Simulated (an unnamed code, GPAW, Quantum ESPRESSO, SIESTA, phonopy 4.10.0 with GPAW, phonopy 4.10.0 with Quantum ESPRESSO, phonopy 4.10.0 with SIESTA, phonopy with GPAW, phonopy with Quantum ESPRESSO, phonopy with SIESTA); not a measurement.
**KTi (Pm-3m): frozen phonons in the unit cell**

Aim: the zone-centre modes of KTi (Pm-3m) from the forces on displaced atoms, in more than one program.

Main program and level: Quantum ESPRESSO 7.5; DFT PBEsol, scalar-relativistic, plane waves, PseudoDojo norm-conserving pseudopotentials (first level).

This is a report of a sequence of runs, with most program output left out.

The structure was built from a prototype and need not be the compound's stable phase.

### Step 1. Set-up

Symmetry: Pm-3m, No. 221, cubic system. Conventional cell: a = 4.397 Å, b = 4.397 Å, c = 4.397 Å, α = 90.00°, β = 90.00°, γ = 90.00°. Nearest to K lie 8 Ti at 3.81 Å. Nearest to Ti lie 8 K at 3.81 Å. Farther neighbours are not listed.

Coordinates:

```cif
data_structure
_symmetry_space_group_name_H-M 'Pm-3m'
_symmetry_Int_Tables_number 221
_cell_length_a 4.3973
_cell_length_b 4.3973
_cell_length_c 4.3973
_cell_angle_alpha 90.000
_cell_angle_beta 90.000
_cell_angle_gamma 90.000
_cell_volume 85.02
loop_
_atom_site_label
_atom_site_type_symbol
_atom_site_symmetry_multiplicity
_atom_site_Wyckoff_symbol
_atom_site_fract_x
_atom_site_fract_y
_atom_site_fract_z
_atom_site_occupancy
K1 K 1 a 0.00000 0.00000 0.00000 1
Ti1 Ti 1 b 0.50000 0.50000 0.50000 1
```

### Step 2. A first look

A cheap run with smearing and empty bands tells whether the crystal has a gap, which sets the smearing width and the k meshes later on.

This step: DFT PBEsol, scalar-relativistic, plane waves, PAW; PAW set soft_1 (unnamed code).

Contents of input.yaml:

```yaml
crystal:
  lattice:
    - [4.39726069, 0.0, 0.0]
    - [0.0, 4.39726069, 0.0]
    - [0.0, 0.0, 4.39726069]
  atoms:
    - { symbol: K, position: [0.0, 0.0, 0.0] }
    - { symbol: Ti, position: [0.5, 0.5, 0.5] }
kpoints:
  mp_grid: { grid: [4, 4, 4] }
hamiltonian:
  xc: pbesol
  pseudopotentials: { kind: paw, paw: { folder: soft_1 }, xc_functional: pbe }
scf:
  occupations: { method: gaussian, width: 0.1 }
output:
  forces: true
  stress: true
  eigenvalues: true
```

Command:

```
dft run input.yaml --threads 4 --pin off --max-ram 9216MiB --backend cpu --events-out ev --progress --plain --runs-dir out
```

Elapsed: 0.4 s, on 4 threads of Arm Neoverse V2, shared host; peak memory 0.36 GiB; 1.1 s of CPU time.

Numbers from this step:

* pressure: -3.407 GPa
* volume per atom: 42.51 Å³
* gap on the k-mesh: 0 eV

No gap opens on this mesh, so smearing is kept; the start stands at -3.4 GPa.

### Step 3. Relaxing the cell, Quantum ESPRESSO PBEsol

A level has its own equilibrium cell, which is sought here; levels that aren't relaxed below take the first one's cell. Plane waves with PseudoDojo NC potentials: the basis doesn't move with the atoms and converges with the cutoff.

This step: DFT PBEsol, scalar-relativistic, plane waves, PseudoDojo norm-conserving pseudopotentials (Quantum ESPRESSO 7.5).

Contents of relax.py:

```python
import os
import numpy as np
from ase.io import read, write
from ase.calculators.espresso import Espresso, EspressoProfile
from ase.constraints import FixSymmetry
from ase.optimize import BFGS
from ase.filters import FrechetCellFilter

def calculator(label):
    return Espresso(profile=EspressoProfile(command='mpirun -n 4 pw.x -nk 4', pseudo_dir=os.path.abspath('pseudo')), directory=label,
                    pseudopotentials={'K': 'K.upf', 'Ti': 'Ti.upf'}, kpts=(10, 10, 10),
                    input_data=dict(ecutwfc=88.0, ecutrho=352.0, occupations='smearing', smearing='fd', degauss=0.00735, conv_thr=1e-10,
                                    mixing_beta=0.7, electron_maxstep=200, tprnfor=True, tstress=True, disk_io='none'))

atoms = read('POSCAR')
atoms.set_constraint(FixSymmetry(atoms, symprec=1e-3))
atoms.calc = calculator('relax')
opt = BFGS(FrechetCellFilter(atoms), trajectory='relax.traj')
if not opt.run(fmax=0.002, steps=80):
    raise RuntimeError('relaxation not converged')
print('cell', atoms.cell.cellpar().round(4), 'volume per atom', round(atoms.get_volume() / len(atoms), 4))
```

Contents of POSCAR:

```
K  Ti
 1.0000000000000000
     4.3972606900000004    0.0000000000000000    0.0000000000000000
     0.0000000000000000    4.3972606900000004    0.0000000000000000
     0.0000000000000000    0.0000000000000000    4.3972606900000004
 K   Ti 
   1   1
Direct
  0.0000000000000000  0.0000000000000000  0.0000000000000000
  0.5000000000000000  0.5000000000000000  0.5000000000000000
```

Command:

```
python relax.py
```

The steps of the relaxation:

```csv
step,energy less that of the first step (eV),volume (Å³)
1,0.0000,85.03
2,-0.0294,83.52
3,-0.3198,61.87
4,-0.3213,59.89
5,-0.3216,60.44
```

```csv
"conventional cell, symmetrised",before,after,change
a (Å),4.397,3.924,-10.8 %
b (Å),4.397,3.924,-10.8 %
c (Å),4.397,3.924,-10.8 %
volume (Å³/atom),42.51,30.22,-28.9 %
```

The relaxed structure:

```cif
data_structure
_symmetry_space_group_name_H-M 'P 1'
_symmetry_Int_Tables_number 1
_cell_length_a 3.9243
_cell_length_b 3.9243
_cell_length_c 3.9243
_cell_angle_alpha 90.000
_cell_angle_beta 90.000
_cell_angle_gamma 90.000
_cell_volume 60.44
loop_
_atom_site_label
_atom_site_type_symbol
_atom_site_fract_x
_atom_site_fract_y
_atom_site_fract_z
_atom_site_occupancy
K1 K 0.00000 0.00000 0.00000 1
Ti2 Ti 0.50000 0.50000 0.50000 1
```

Numbers from this step:

```yaml
volume_per_atom: 30.22 Å³
```

The cutoff is raised for this step, since the stress converges more slowly than the forces and a low one would shrink the cell.

### Step 4. Displaced cells, Quantum ESPRESSO PBEsol (own cell)

At the zone centre all cells move alike, so single atoms of the unit cell are moved, by 0.02 Å along the few directions that symmetry leaves unlike.

Contents of forces.py:

```python
import os
import numpy as np
from ase.io import read, write
from ase.calculators.espresso import Espresso, EspressoProfile
from glob import glob

def calculator(label):
    return Espresso(profile=EspressoProfile(command='mpirun -n 4 pw.x -nk 4', pseudo_dir=os.path.abspath('pseudo')), directory=label,
                    pseudopotentials={'K': 'K.upf', 'Ti': 'Ti.upf'}, kpts=(10, 10, 10),
                    input_data=dict(ecutwfc=76.0, ecutrho=304.0, occupations='smearing', smearing='fd', degauss=0.00735, conv_thr=1e-10,
                                    mixing_beta=0.7, electron_maxstep=200, tprnfor=True, tstress=False, disk_io='none'))

forces = []
for name in sorted(glob('POSCAR-*')):
    atoms = read(name, format='vasp')
    atoms.calc = calculator(name.replace('POSCAR', 'disp'))
    forces.append(atoms.get_forces())
    print(name, 'energy', round(atoms.get_potential_energy(), 6), 'eV  largest force', round(float(abs(forces[-1]).max()), 5), 'eV/A', flush=True)
np.save('forces.npy', np.array(forces))
```

Contents of POSCAR:

```
K  Ti
 1.0000000000000000
     3.9243340000000018    0.0000000000000000    0.0000000000000000
     0.0000000000000000    3.9243340000000018    0.0000000000000000
     0.0000000000000000    0.0000000000000000    3.9243340000000018
 K   Ti 
   1   1
Direct
  0.0000000000000000  0.0000000000000000  0.0000000000000000
  0.5000000000000000  0.5000000000000000  0.5000000000000000
```

Contents of displace.py:

```python
import phonopy
from phonopy.interface.calculator import read_crystal_structure, write_supercells_with_displacements

cell, info = read_crystal_structure('POSCAR', interface_mode='vasp')
ph = phonopy.Phonopy(cell, supercell_matrix=[1, 1, 1], primitive_matrix='P')
ph.generate_displacements(distance=0.02)
write_supercells_with_displacements('vasp', ph.supercell, ph.supercells_with_displacements)
ph.save('phonopy_disp.yaml')
print(len(ph.supercells_with_displacements), 'displaced supercells of', len(ph.supercell), 'atoms')
```

Command:

```
python displace.py
python forces.py
```

The largest force component is 0.043 eV/Å.

### Step 5. Force constants by phonopy, Quantum ESPRESSO PBEsol (own cell)

Forces over shifts give the constants, symmetry fills in the rest, and the drift of the forces is removed so that the acoustic modes vanish at Γ.

Contents of phonons.py:

```python
import numpy as np
import phonopy

ph = phonopy.load('phonopy_disp.yaml', produce_fc=False, is_nac=False)
f = np.load('forces.npy')
ph.forces = f - f.mean(axis=1, keepdims=True)
ph.produce_force_constants()
ph.symmetrize_force_constants()
ph.run_qpoints([[0, 0, 0]])
print('THz', np.round(ph.qpoints.frequencies[0], 3))
ph.set_irreps([0, 0, 0], degeneracy_tolerance=0.05)
ph.show_irreps()
```

Command:

```
python phonons.py
```

Numbers from this step:

```
highest optical zone-centre mode (no LO-TO term) : 165.0 cm⁻¹
lowest optical zone-centre mode                  : 165.0 cm⁻¹
```

No LO-TO term; unit eigenvectors of the mass-weighted matrix. The modes at Γ (shares of kinetic energy by element, %):

```csv
mode,frequency (cm⁻¹),symmetry,K %,Ti %
1,0.0,T1u,45,55
2,0.0,T1u,45,55
3,0.0,T1u,45,55
4,165.0,T1u,55,45
5,165.0,T1u,55,45
6,165.0,T1u,55,45
```

Displacements in mode 4 (165.0 cm⁻¹), the largest set to 1:
```
K1   0.00  0.00  1.00
Ti2  0.00  0.00 -0.82
```

The lowest optical mode at Γ lies at 165 cm⁻¹.

### Step 6. Displaced cells, GPAW LDA

Plane waves don't move with the atoms and converge with the cutoff; the PAW setups add fixed atomic parts.

This step: DFT LDA, scalar-relativistic, plane waves, GPAW PAW setups (GPAW 26.7.0).

Contents of forces.py:

```python
import os
import numpy as np
from ase.io import read, write
from gpaw import GPAW, PW, FermiDirac
from glob import glob
from ase.parallel import parprint, world

def calculator(label):
    return GPAW(mode=PW(600), xc='LDA', kpts={'size': (12, 12, 12), 'gamma': True}, occupations=FermiDirac(0.1),
                convergence={'forces': 1e-4, 'density': 1e-7}, maxiter=200, txt=label + '.txt')

forces = []
for name in sorted(glob('POSCAR-*')):
    atoms = read(name, format='vasp')
    atoms.calc = calculator(name.replace('POSCAR', 'disp'))
    forces.append(atoms.get_forces())
    parprint(name, 'energy', round(atoms.get_potential_energy(), 6), 'eV  largest force', round(float(abs(forces[-1]).max()), 5), 'eV/A', flush=True)
if world.rank == 0:
    np.save('forces.npy', np.array(forces))
```

POSCAR is that of step 4.

displace.py is that of step 4.

Command:

```
python displace.py
mpirun -n 4 gpaw python forces.py
```

Hardware: 4 MPI ranks.

Numbers from this step:

```yaml
net_force_left_over_by_displaced_cell: 0, 0 eV/Å
```

The largest force component is 0.040 eV/Å.

### Step 7. From forces to phonons, GPAW LDA

phonons.py is that of step 5.

Command:

```
python phonons.py
```

Worked out from the results:

```
highest optical zone-centre mode (no LO-TO term) : 159.9 cm⁻¹
lowest optical zone-centre mode                  : 159.9 cm⁻¹
```

No LO-TO term; unit eigenvectors of the mass-weighted matrix. The modes at Γ (shares of kinetic energy by element, %):

```csv
mode,frequency (cm⁻¹),symmetry,K %,Ti %
1,0.0,T1u,45,55
2,0.0,T1u,45,55
3,0.0,T1u,45,55
4,159.9,T1u,55,45
5,159.9,T1u,55,45
6,159.9,T1u,55,45
```

The highest optical mode goes from 165 cm⁻¹ in the first level to 160 cm⁻¹ in the same cell, which was relaxed with PBEsol and not with LDA.

### Step 8. The two compared: Quantum ESPRESSO PBEsol PseudoDojo 76 (own cell) and GPAW LDA 600

Both runs label their modes, so like is set beside like.

Numbers from this step:

- root-mean-square difference: 5.09 cm⁻¹
- largest difference: 5.09 cm⁻¹

Optical modes, paired by symmetry label. Frequencies side by side, by row:

```csv
q (reciprocal lattice),mode,Quantum ESPRESSO PBEsol PseudoDojo 76 (own cell) (cm⁻¹),GPAW LDA 600 (cm⁻¹)
0 0 0,4,165,159.9
0 0 0,5,165,159.9
0 0 0,6,165,159.9
```

The largest difference on the solved modes is 5.1 cm⁻¹, 3.1 % of the first level's highest frequency, on a mode that goes from 165 to 160 cm⁻¹.

### Step 9. Displaced cells, SIESTA PBEsol TZP

Strictly confined atomic orbitals (TZP) keep the basis small; forces then carry an error of the basis and a ripple from the real-space grid.

This step: DFT PBEsol, numerical atomic orbitals (TZP), PseudoDojo norm-conserving pseudopotentials converted to PSML (SIESTA 5.4.2).

Contents of forces.py:

```python
import os
import numpy as np
from ase.io import read, write
from ase.units import Rydberg
from ase.calculators.siesta import Siesta
from ase.calculators.siesta.parameters import Species
from glob import glob

def calculator(label):
    return Siesta(label='siesta', directory=label, command='mpirun -n 4 siesta < PREFIX.fdf > PREFIX.out', xc='PBEsol', basis_set='TZP',
                  energy_shift=0.005 * Rydberg, mesh_cutoff=800 * Rydberg, spin='non-polarized', pseudo_path=os.path.abspath('pseudo'), symlink_pseudos=True,
                  species=[Species(symbol=e, basis_set='TZP', pseudopotential=e + '.psml') for e in ['K', 'Ti']],
                  fdf_arguments={'kgrid.MonkhorstPack': ['12 0 0 0.0', '0 12 0 0.0', '0 0 12 0.0'], 'SCF.DM.Tolerance': 1e-6, 'MaxSCFIterations': 200, 'SCF.MustConverge': True,
                                 'ElectronicTemperature': '0.1 eV', 'SCF.Mixer.Weight': 0.2, 'SCF.Mixer.History': 8, 'Diag.ParallelOverK': True,
                                 'Grid.CellSampling': ['0.5 0.5 0.0', '0.5 0.0 0.5', '0.0 0.5 0.5']})

forces = []
for name in sorted(glob('POSCAR-*')):
    atoms = read(name, format='vasp')
    atoms.calc = calculator(name.replace('POSCAR', 'disp'))
    forces.append(atoms.get_forces())
    print(name, 'energy', round(atoms.get_potential_energy(), 6), 'eV  largest force', round(float(abs(forces[-1]).max()), 5), 'eV/A', flush=True)
np.save('forces.npy', np.array(forces))
```

POSCAR is that of step 6.

displace.py is that of step 6.

Command:

```
python displace.py
python forces.py
```

Numbers from this step:

| Quantity | Value |
| --- | --- |
| net force left over, by displaced cell | 5.00e-5, 2.90e-4 eV/Å |

The largest force component is 0.055 eV/Å.

### Step 10. Force constants by phonopy, SIESTA PBEsol TZP

phonons.py is that of step 7.

Command:

```
python phonons.py
```

Worked out from the results:

* highest optical zone-centre mode (no LO-TO term): 186.3 cm⁻¹
* lowest optical zone-centre mode: 186.3 cm⁻¹

No LO-TO term; unit eigenvectors of the mass-weighted matrix. Modes at Γ, with each element's share of the kinetic energy:

```csv
mode,frequency (cm⁻¹),symmetry,K %,Ti %
1,0.0,T1u,45,55
2,0.0,T1u,45,55
3,0.0,T1u,45,55
4,186.3,T1u,55,45
5,186.3,T1u,55,45
6,186.3,T1u,55,45
```

The highest optical mode goes from 165 cm⁻¹ in the first level to 186 cm⁻¹ in the same cell.

### Step 11. The two compared: Quantum ESPRESSO PBEsol PseudoDojo 76 (own cell) and SIESTA PBEsol TZP

Numbers from this step:

```yaml
root_mean_square_difference: 21.37 cm⁻¹
largest_difference: 21.37 cm⁻¹
```

Optical modes, paired by symmetry label. Frequencies side by side, by row:

```csv
q (reciprocal lattice),mode,Quantum ESPRESSO PBEsol PseudoDojo 76 (own cell) (cm⁻¹),SIESTA PBEsol TZP (cm⁻¹)
0 0 0,4,165,186.3
0 0 0,5,165,186.3
0 0 0,6,165,186.3
```

The largest difference on the solved modes is 21.4 cm⁻¹, 13 % of the first level's highest frequency, on a mode that goes from 165 to 186 cm⁻¹. With one functional a miss of this size is no scatter between programs: it points to the atomic-orbital basis or the pseudopotentials of the second run.

### Step 12. The ladder

Results are set side by side.

Optical modes at the zone centre, no LO-TO term. Levels:

```csv
level,volume (Å³/atom),highest (cm⁻¹),median (cm⁻¹),lowest optical (cm⁻¹),imaginary modes
Quantum ESPRESSO PBEsol PseudoDojo 76 (own cell),30.22,165,165,165,0
GPAW LDA 600,30.22,159.9,159.9,159.9,0
SIESTA PBEsol TZP,30.22,186.3,186.3,186.3,0
```

The highest mode spans 159.9 to 186.3 cm⁻¹ over the rows.

### Step 13. What came out

| Property | Result |
| --- | --- |
| space group after relaxation | Pm-3m |
| highest and lowest optical mode, Quantum ESPRESSO PBEsol PseudoDojo 76 (own cell) | 165 and 165 cm⁻¹ |
| highest and lowest optical mode, GPAW LDA 600 | 160 and 160 cm⁻¹ |
| highest and lowest optical mode, SIESTA PBEsol TZP | 186 and 186 cm⁻¹ |
| highest optical zone-centre mode (no LO-TO term) (first level) | 165.0 cm⁻¹ |

What this shows: With Quantum ESPRESSO PBEsol the optical modes of KTi at the zone centre lie at 165 cm⁻¹, so it is stable at Γ. In the first level's cell, GPAW LDA 600 misses Quantum ESPRESSO PBEsol PseudoDojo 76 by 3.1 %, and SIESTA PBEsol TZP, the farthest, misses it by 13 % of its highest frequency (root mean square). GPAW LDA 600 and SIESTA PBEsol TZP stand 16 % apart by the same measure. The levels ran on unlike k meshes (10×10×10 and 12×12×12), which enters the differences in a metal. No row of the table has an imaginary mode at the zone centre; other wavevectors were not solved. These are harmonic frequencies at zero temperature: anharmonic shifts and linewidths and thermal expansion are left out. In a metal the frequencies hang on the k mesh and the smearing, most of all near Kohn anomalies. The runs are without spin polarisation, although the cell has an odd electron count or an open d or f shell, so a magnetic state was not tested. The unnamed code's run uses PAW files made for PBE under another functional. The structure is a hypothetical one, built on a prototype. The electrons are smeared by 0.1 eV in the forces, which acts like an electron temperature; in a metal or semimetal, modes can move by several per cent with it and with the k mesh.

[Host names and launcher messages were left out of these logs when they were recorded.]

[Logs are printed without paths, hosts, clocks, repeated set-up lines and the standing remarks that a program may print on its own settings, such as how far it seeks lower states.]

[Hosts, paths, dates, database ids (printed as entryN), source tags and the programs' standing remarks are cut or masked in the printed files.]
